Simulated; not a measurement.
# What SrZrO3 (model cell, started as cubic perovskite with Zr in the octahedra) distorts into, part 3 of 3

Wanted: the energy along a soft mode of SrZrO3 (model cell, started as cubic perovskite with Zr in the octahedra) and the structure at the end.

DFT PBEsol, scalar-relativistic, plane waves, PAW; PAW set soft_1.

So far. Step 5 (Energy along the mode, all amplitudes (two of the runs …): The lowest of the steps tried is at 0.45 Å, 42.4 meV/atom below the parent; the bottom of the well need not coincide with a step. Step 7 (The new phase in its own primitive cell): The largest force component left is 0.10 meV/Å and the pressure is 0.001 GPa, within the tolerances set. The cell now holds 13.70 Å³/atom. The relaxed cell has a, b, c = 5.796, 8.135, 5.814 Å (conventional setting).

The structure was built from a prototype and need not be the compound's stable phase.

## (8) Modes of the new phase, k-mesh 6×6×6

A relaxed structure may still be a saddle point, so its zone-centre modes are computed. The response to a homogeneous field gives the Born charges and the dielectric tensor.

input.yaml

```yaml
crystal:
  lattice:
    - [-2.8977636688, 4.0675840154, 2.9067869264]
    - [2.8977636688, -4.0675840154, 2.9067869264]
    - [2.8977636688, 4.0675840154, -2.9067869264]
  atoms:
    - { symbol: Sr, position: [0.2381280866, 0.9881280866, 0.25] }
    - { symbol: Sr, position: [0.7618719134, 0.0118719134, 0.75] }
    - { symbol: Zr, position: [0.5, 0.5, 0.0] }
    - { symbol: Zr, position: [0.0, 0.5, 0.5] }
    - { symbol: O, position: [0.3353274631, 0.5853274631, 0.75] }
    - { symbol: O, position: [0.6646725369, 0.4146725369, 0.25] }
    - { symbol: O, position: [0.7972039181, 0.0, 0.2972039181] }
    - { symbol: O, position: [0.2027960819, 0.0, 0.7027960819] }
    - { symbol: O, position: [0.7972039181, 0.5, 0.7972039181] }
    - { symbol: O, position: [0.2027960819, 0.5, 0.2027960819] }
kpoints:
  mp_grid: { grid: [6, 6, 6] }
hamiltonian:
  xc: pbesol
  pseudopotentials: { kind: paw, paw: { folder: soft_1 }, xc_functional: pbe }
scf:
  occupations: { method: fixed }
output:
  eigenvalues: true
phonons:
  method: dfpt
  dielectric: true
  rigid_motions: translations
```

Launch:

```console
> dft run input.yaml --threads 4 --pin off --max-ram 16384MiB --backend cpu --events-out ev --progress --plain --runs-dir out
```

Numbers of over 12 decimals in the logs are rounded to 6 here.

The log of the run:

```text
[...]
Crystal: 10 atoms, lattice volume = 137.048 Å³
Basis set: ecut = 420 eV, 2709 PW (Γ), exchange–correlation on 80×80×80 points (8 copies of the dense FFT grid, shifted against one another)
Bands: 50, of which v1, the nominal top of the filled ones, is band 40 counted from 1 (39 counted from 0)
Symmetry: 8 space group operations
k-points: 112 of 216 (irreducible under 1 space group operation, time reversal used)
[...]
SCF iter   1: F=—  HF=-18625.816383 eV  |F-HF|=—  |Δ(HF+E_count)|=         —  Δρ=5.70e-2  dr2=3.32e0  ethr=3.10e-3  ⟨swp⟩=5.7  Hψ=23623  notcnv=0  defer=778
[...]
SCF iter  11: F=-18625.240964 eV  HF=-18625.240964 eV  |F-HF|=0.00e0  |Δ(HF+E_count)|=  3.64e-10  Δρ=1.81e-7  dr2=3.82e-11  ethr=1.00e-12  ⟨swp⟩=22.2  Hψ=50195  notcnv=0
SCF 1 converged in 11 iterations: F = -18625.240964 eV  dr2 = 3.82e-11
[...]
NSCF: frozen V_eff on 5 k-points
DFPT response loops at Γ: preconditioner auto → none (the input reference at scf.mixing.eps_inf says where Resta's filter doesn't serve); β = 0.50; Broyden in place of MSR1
SCF converged after 11 iterations
Free energy (F): -18625.240964 eV
[...]
Internal energy: -18625.240964 eV  (E = F + TS)
E sigma→0 (E₀):  -18625.240964 eV
Fermi energy:    8.981886 eV
[...]
--- Band table (eV; the first three rows and the last of 112) ---
  k-point 0: bands = [... 36 lower, 8.7447, 8.7800, 8.8569, 8.9089, 12.5785, 12.8283, 12.9341, 14.1320, ... 6 higher]
  k-point 1: bands = [... 36 lower, 8.6294, 8.7270, 8.7769, 8.7828, 12.8753, 13.1151, 13.1543, 14.5236, ... 6 higher]
  k-point 2: bands = [... 36 lower, 8.4479, 8.5793, 8.6385, 8.7376, 13.5639, 13.7132, 13.7345, 14.9598, ... 6 higher]
  k-point 111: bands = [... 36 lower, 8.3955, 8.6711, 8.7312, 8.9819, 12.8935, 14.2123, 14.3959, 14.9532, ... 6 higher]
--- Phonons (Γ-DFPT): 12 representative perturbations + reference, on 112 of 216 k-points (Σ response iterations 48) ---
  k mesh reduced under 1 symmetry operation, with k and −k counted as one. Each operation leaves every solved perturbation unchanged. A smaller set is not considered because the run solves the response to a homogeneous field
  ASR residual: 3.293e-4 → 0.000e0 eV/Å²; symmetrization residual: 5.857e-6 eV/Å²
  ASR residual per site (eV/Å²): 3.29e-4 3.29e-4 7.87e-5 7.87e-5 8.69e-5 8.69e-5 1.64e-5 1.64e-5 1.64e-5 1.64e-5
  Γ frequencies (cm⁻¹): 0.00 0.00 0.00 72.63 76.88 92.34 130.30 139.81 144.77 148.15 169.04 185.43 190.92 211.17 215.98 217.12 265.43 278.12 306.36 321.02 329.62 366.81 377.39 406.54 483.82 494.17 521.81 543.03 551.30 786.02
  ε∞ (high-frequency dielectric tensor):
        4.625573     0.000000     0.000000
        0.000000     4.654535     0.000000
        0.000000     0.000000     4.702136
  ε⁰ (static dielectric tensor: ions relaxed, cell fixed):
       68.708874    -0.000000    -0.000000
       -0.000000    38.730877     0.000000
       -0.000000     0.000000    28.790848
  ε⁰ − ε∞ (ionic part):
       64.083300    -0.000000    -0.000000
       -0.000000    34.076343     0.000000
       -0.000000     0.000000    24.088712
  softest optical mode at Γ: 72.63 cm⁻¹; the repairs (sum rule, projections) moved no ω² at Γ by more than (2.12 cm⁻¹)²
  Born effective charges Z* (e; rows j = field, columns β = displacement):
    site 0:
         2.48658    0.00000    0.00000
         0.00000    2.38794   -0.00000
         0.00000   -0.00000    2.61793
    site 1:
         2.48658    0.00000    0.00000
         0.00000    2.38794   -0.00000
         0.00000   -0.00000    2.61793
    site 2:
         5.81652    0.00000    0.00000
         0.00000    5.99748   -0.34807
         0.00000    0.62492    5.99034
    site 3:
         5.81652    0.00000    0.00000
         0.00000    5.99748    0.34807
         0.00000   -0.62492    5.99034
    site 4:
        -1.73653    0.00000    0.00000
         0.00000   -4.63326   -0.00000
         0.00000   -0.00000   -2.06563
    site 5:
        -1.73653   -0.00000   -0.00000
         0.00000   -4.63326   -0.00000
         0.00000   -0.00000   -2.06563
    site 6:
        -3.28329    0.00000   -1.41620
        -0.00000   -1.87608   -0.00000
        -1.35809   -0.00000   -3.27133
    site 7:
        -3.28329    0.00000   -1.41620
         0.00000   -1.87608    0.00000
        -1.35809   -0.00000   -3.27133
    site 8:
        -3.28329    0.00000    1.41620
        -0.00000   -1.87608   -0.00000
         1.35809   -0.00000   -3.27133
    site 9:
        -3.28329    0.00000    1.41620
        -0.00000   -1.87608    0.00000
         1.35809   -0.00000   -3.27133
  Z* charge neutrality: 5.384e-5 e pre-enforcement
  k-mesh period / interband length: 34.8 Å / 1.61 Å = 21.66 at k = (0.0000, 0.0000, 0.0000), direct gap 3.670 eV — 14 or more, which is no proof of convergence
  optical modes at Γ without the LO–TO term, one row a degenerate level:
      ω (cm⁻¹)  modes    IR ((D/Å)²/amu)
         72.63      1             0.0000
[...]
optical modes at Γ + LO–TO along q̂ = [1.0000, 0.0000, 0.0000]:
      ω (cm⁻¹)  modes    IR ((D/Å)²/amu)
[...]
optical modes at Γ + LO–TO along q̂ = [0.0000, 1.0000, 0.0000]:
      ω (cm⁻¹)  modes    IR ((D/Å)²/amu)
[...]
optical modes at Γ + LO–TO along q̂ = [0.0000, 0.0000, 1.0000]:
      ω (cm⁻¹)  modes    IR ((D/Å)²/amu)
[...]
306.36      1             0.0000
        321.02      1            10.5283
        366.81      1             0.0000
        377.39      1             0.0000
        406.54      1             0.0000
        422.49      1             8.9441
        483.82      1            33.9480
        494.17      1            41.7397
        543.03      1             0.0000
        551.30      1             0.0000
        714.84      1            96.4710
        786.02      1             0.0000
```

Run time: 8.6 min. Hardware: 4 threads of Arm Neoverse V1, shared host; peak memory 3.1 GiB.

This step gave:

| Quantity | Value |
| --- | --- |
| sum-rule residual before enforcement | 3.29e-4 eV/Å² |
| miss of the charge sum rule | 5.38e-5 e |
| point group | mmm |
| highest optical mode at the zone centre (no LO-TO term) | 786.0 cm⁻¹ |
| lowest optical zone-centre mode | 72.63 cm⁻¹ |
| mean high-frequency dielectric constant | 4.661 |
| largest Born charge (third of the trace) | 5.935 e |
| mean static dielectric constant | 45.41 |
| top of the zone-centre spectrum with the field | 786.0 cm⁻¹ |

Without the LO-TO term. Patterns of degenerate modes are one choice out of their space. The modes at Γ (shares of kinetic energy by element, %):

| mode | frequency (cm⁻¹) | symmetry | Sr % | Zr % | O % |
| --- | --- | --- | --- | --- | --- |
| 1 | 0.0 | acoustic | 39 | 40 | 21 |
| 2 | 0.0 | acoustic | 39 | 40 | 21 |
| 3 | 0.0 | acoustic | 39 | 40 | 21 |
| 4 | 72.6 | B2g | 52 | 0 | 48 |
| 5 | 76.9 | B3u | 41 | 5 | 54 |
| 6 | 92.3 | B1g | 0 | 0 | 100 |
| 7 | 130.3 | B3g | 99 | 0 | 1 |
| 8 | 139.8 | B2u | 58 | 14 | 28 |
| 9 | 144.8 | B2g | 47 | 0 | 53 |
| 10 | 148.2 | Ag | 97 | 0 | 3 |
| 11 | 169.0 | B1u | 60 | 29 | 12 |
| 12 | 185.4 | B3u | 16 | 10 | 73 |
| 13 | 190.9 | B2u | 2 | 55 | 42 |
| 14 | 211.2 | B3u | 4 | 43 | 53 |
| 15 | 216.0 | B1u | 0 | 43 | 57 |
| 16 | 217.1 | Au | 0 | 8 | 92 |
| 17 | 265.4 | Ag | 3 | 0 | 97 |
| 18 | 278.1 | B1u | 1 | 37 | 62 |
| 19 | 306.4 | Au | 0 | 92 | 8 |
| 20 | 321.0 | B2u | 1 | 89 | 10 |
| 21 | 329.6 | B1u | 0 | 50 | 50 |
| 22 | 366.8 | B2g | 2 | 0 | 98 |
| 23 | 377.4 | B3g | 1 | 0 | 99 |
| 24 | 406.5 | Ag | 0 | 0 | 100 |
| 25 | 483.8 | B2u | 0 | 1 | 99 |
| 26 | 494.2 | B3u | 0 | 2 | 98 |
| 27 | 521.8 | B1u | 0 | 2 | 98 |
| 28 | 543.0 | B3g | 0 | 0 | 100 |
| 29 | 551.3 | B1g | 0 | 0 | 100 |
| 30 | 786.0 | B3g | 0 | 0 | 100 |

Displacements in mode 4 (72.6 cm⁻¹), the largest set to 1:
```
Sr1  0.52  0.00  0.00
Sr2 -0.52  0.00  0.00
Zr3  0.00  0.00  0.00
Zr4  0.00  0.00  0.00
O5  -1.00  0.00  0.00
O6   1.00  0.00  0.00
O7   0.00 -0.44  0.00
O8   0.00  0.44  0.00
O9   0.00  0.44  0.00
O10  0.00 -0.44  0.00
```

Displacements in mode 5 (76.9 cm⁻¹), the largest set to 1:
```
Sr1 -0.39  0.00  0.00
Sr2 -0.39  0.00  0.00
Zr3  0.13  0.00  0.00
Zr4  0.13  0.00  0.00
O5   1.00  0.00  0.00
O6   1.00  0.00  0.00
O7   0.19  0.00  0.11
O8   0.19  0.00  0.11
O9   0.19  0.00 -0.11
O10  0.19  0.00 -0.11
```

Optical modes at the zone centre, without and with the macroscopic field of the longitudinal modes; each column is sorted by frequency, so a row need not hold one and the same mode. Modes with and without the field, by row:

| rank among optical modes | no field (cm⁻¹) | q along (1, 0, 0) (cm⁻¹) | q along (0, 1, 0) (cm⁻¹) | q along (0, 0, 1) (cm⁻¹) |
| --- | --- | --- | --- | --- |
| 1 | 72.6 | 72.6 | 72.6 | 72.6 |
| 2 | 76.9 | 92.3 | 76.9 | 76.9 |
| 3 | 92.3 | 122.1 | 92.3 | 92.3 |
| 4 | 130.3 | 130.3 | 130.3 | 130.3 |
| 5 | 139.8 | 139.8 | 144.8 | 139.8 |
| 6 | 144.8 | 144.8 | 148.2 | 144.8 |
| 7 | 148.2 | 148.2 | 151.6 | 148.2 |
| 8 | 169 | 169 | 169 | 171.4 |
| 9 | 185.4 | 185.5 | 185.4 | 185.4 |
| 10 | 190.9 | 190.9 | 211.2 | 190.9 |
| 11 | 211.2 | 216 | 216 | 211.2 |
| 12 | 216 | 217.1 | 217.1 | 217.1 |
| 13 | 217.1 | 265.4 | 265.4 | 265.4 |
| 14 | 265.4 | 278.1 | 278.1 | 277.3 |
| 15 | 278.1 | 306.4 | 292.5 | 301.1 |
| 16 | 306.4 | 321 | 306.4 | 306.4 |
| 17 | 321 | 329.6 | 329.6 | 321 |
| 18 | 329.6 | 359 | 366.8 | 366.8 |
| 19 | 366.8 | 366.8 | 377.4 | 377.4 |
| 20 | 377.4 | 377.4 | 389.7 | 406.5 |
| 21 | 406.5 | 406.5 | 406.5 | 422.5 |
| 22 | 483.8 | 483.8 | 494.2 | 483.8 |
| 23 | 494.2 | 521.8 | 521.8 | 494.2 |
| 24 | 521.8 | 543 | 543 | 543 |
| 25 | 543 | 551.3 | 551.3 | 551.3 |
| 26 | 551.3 | 704.9 | 691.9 | 714.8 |
| 27 | 786 | 786 | 786 | 786 |

Born charge (rows field, columns displacement) (e), principal values of the symmetric part by kind of site:

| atom | atoms with these values | low | middle | high | mean |
| --- | --- | --- | --- | --- | --- |
| Sr1 | 2 | 2.39 | 2.49 | 2.62 | 2.50 |
| Zr3 | 2 | 5.82 | 5.86 | 6.13 | 5.93 |
| O5 | 2 | -4.63 | -2.07 | -1.74 | -2.81 |
| O7 | 4 | -4.66 | -1.89 | -1.88 | -2.81 |

In full for O5:

```
-1.74  0.00  0.00
 0.00 -4.63  0.00
 0.00  0.00 -2.07
```

High-frequency dielectric tensor:

```
4.63 0.00 0.00
0.00 4.65 0.00
0.00 0.00 4.70
```

Static dielectric tensor (ions relaxed, fixed cell):

```
68.71  0.00  0.00
 0.00 38.73  0.00
 0.00  0.00 28.79
```

Transverse modes. Lines of the infrared spectrum (strongest = 100):

| position (cm⁻¹) | relative intensity |
| --- | --- |
| 73 | 0.0 |
| 77 | 32 |
| 92 | 0.0 |
| 130 | 0.0 |
| 140 | 25 |
| 145 | 0.0 |
| 148 | 0.0 |
| 169 | 5.5 |
| 185 | 0.3 |
| 191 | 83 |
| 211 | 79 |
| 216 | 100 |
| 217 | 0.0 |
| 265 | 0.0 |
| 278 | 0.8 |
| 306 | 0.0 |
| 321 | 19 |
| 330 | 28 |
| 367 | 0.0 |
| 377 | 0.0 |
| 406 | 0.0 |
| 484 | 62 |
| 494 | 76 |
| 522 | 61 |
| 543 | 0.0 |
| 551 | 0.0 |
| 786 | 0.0 |

Before it was imposed, the acoustic sum rule was missed by 3.3e-4 eV/Å² and the charge sum rule by 5.4e-5 e. Small misses are needed for a sound result but don't prove that mesh and cutoff are converged. The lowest optical mode is real, 72.6 cm⁻¹.

## (9) What came out

* unstable mode of the parent: q = (-0.5, -0.5, -0.5), 183i cm⁻¹
* depth at the lowest point sampled: 42.4 meV/atom
* largest atomic shift at that point: 0.45 Å
* space group reached (within 0.01 Å): Imma
* energy gained over the parent (first relaxation, on the mesh of the frozen mode): 52.2 meV/atom
* volume per atom, phase reached: 13.7 Å³
* gap on the k-mesh, phase reached: 3.60 eV
* lowest optical zone-centre mode, phase reached: 72.6 cm⁻¹
* highest optical mode at the zone centre (no LO-TO term), phase reached: 786 cm⁻¹

What this shows: Along this mode the structure falls into Imma, 52.2 meV/atom below the parent. At the parent's cell the well is 42.39 meV/atom deep on the steps tried, with its lowest point at a shift of 0.45 Å. Relaxing atoms and cell changes the gain by +9.79 meV/atom against the lowest step (energies at zero smearing). The new phase has no imaginary mode at the zone centre of its cell; other wavevectors were not checked. Of the 4 patterns followed to their end from this parent, this one reaches the lowest energy. Each path keeps the symmetry of its pattern, so a lower phase may lie along a pattern not tried. The PAW files were made for PBE and serve the other functionals too. The starting cell was built on a prototype and not taken from a measurement, so the phase need not exist.

[Logs are printed without paths, hosts, clocks, repeated set-up lines and the standing remarks that a program may print on its own settings, such as how far it seeks lower states.]

[Hosts, paths, dates, database ids (printed as entryN), source tags and the programs' standing remarks are cut or masked in the printed files.]
